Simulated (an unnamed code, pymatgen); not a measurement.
# Indexing a powder pattern

A single-phase powder gives the lines below with neutrons of λ = 1.494 Å. Its formula is SnH. Its calculated density is 5.74 g/cm³.

Calculated pattern (pymatgen): kinematic powder neutron diffraction, constant wavelength, bound coherent scattering lengths of natural elements, Lorentz factor 1/(sin² θ cos θ), nuclear scattering alone, isotropic B of 0.42 Å² (Sn) and 0.84 Å² (H). Listed are lines of intensity 1 or more between 0° and 80°.

| 2θ (°) | d (Å) | I |
| --- | --- | --- |
| 25.344 | 3.4052 | 23.4 |
| 28.942 | 2.9893 | 64.8 |
| 29.246 | 2.9589 | 100.0 |
| 36.147 | 2.4079 | 84.2 |
| 38.843 | 2.2465 | 20.1 |
| 46.951 | 1.8752 | 7.1 |
| 51.483 | 1.7200 | 34.6 |
| 52.047 | 1.7026 | 3.0 |
| 58.750 | 1.5229 | 9.1 |
| 59.971 | 1.4947 | 1.2 |
| 60.651 | 1.4795 | 64.5 |
| 60.820 | 1.4757 | 51.9 |
| 66.159 | 1.3686 | 7.3 |
| 66.804 | 1.3569 | 14.3 |
| 72.064 | 1.2699 | 48.4 |
| 76.245 | 1.2100 | 36.5 |
| 76.701 | 1.2039 | 1.8 |

Find the lattice, the cell and the symmetry.

A cell with tetragonal axes accounts for every line: 1/d² = (h² + k²)/a² + l²/c². Least squares over the listed lines gives 1/a² = 0.086240 and 1/c² = 0.027977 Å⁻².

```
2θ (°)  1/d² obs  hkl  1/d² calc
25.344   0.08624  100    0.08624
28.942   0.11191  002    0.11191
29.246   0.11422  101    0.11422
36.147   0.17248  110    0.17248
38.843   0.19814  102    0.19815
46.951   0.28438  112    0.28439
51.483   0.33804  103    0.33803
52.047   0.34496  200    0.34496
58.750   0.43120  210    0.43120
59.971   0.44763  004    0.44763
60.651   0.45687  202    0.45687
60.820   0.45917  211    0.45918
66.159   0.53386  104    0.53387
66.804   0.54311  212    0.54311
72.064   0.62010  114    0.62011
76.245   0.68299  213    0.68299
76.701   0.68992  220    0.68992
```

Cell: a = 3.4052 Å, c = 5.9786 Å; volume 69.3 Å³.

In the true structure no condition holds for general hkl: the lattice is primitive. Further conditions: hhl: l=2n (conditions on zones mark glide planes, those on rows screw axes). Absences alone leave P4_2mc, P-42c and P4_2/mmc; intensities must choose among them.

Z = ρV/(1.6605 M) = 5.74 × 69.3/(1.6605 × 119.72) = 2.00, so Z = 2.

The structure behind the pattern is SnH in P4_2/mmc (no. 131):

```csv
site,atom,x,y,z
2c,Sn,1/2,0,1/2
2e,H,0,0,1/4
```

A made-up structure: cell and coordinates come from a PBE relaxation of a made-up starting structure.

Run times and hardware (SnH), all on 4 threads of Intel Xeon 6975P-C (Granite Rapids), shared host:

| program | run | level | atoms | k-mesh | cutoff | wall time |
| --- | --- | --- | --- | --- | --- | --- |
| pymatgen | neutron powder pattern | – | – | – | – | 1.1 s |
| unnamed code | cell relaxation | PBE | 4 | 8×8×5 | 420 eV | 4.5 s |

[Logs are printed without paths, hosts, clocks, repeated set-up lines and the standing remarks that a program may print on its own settings, such as how far it seeks lower states.]

[A formula made up here can match a known compound.]
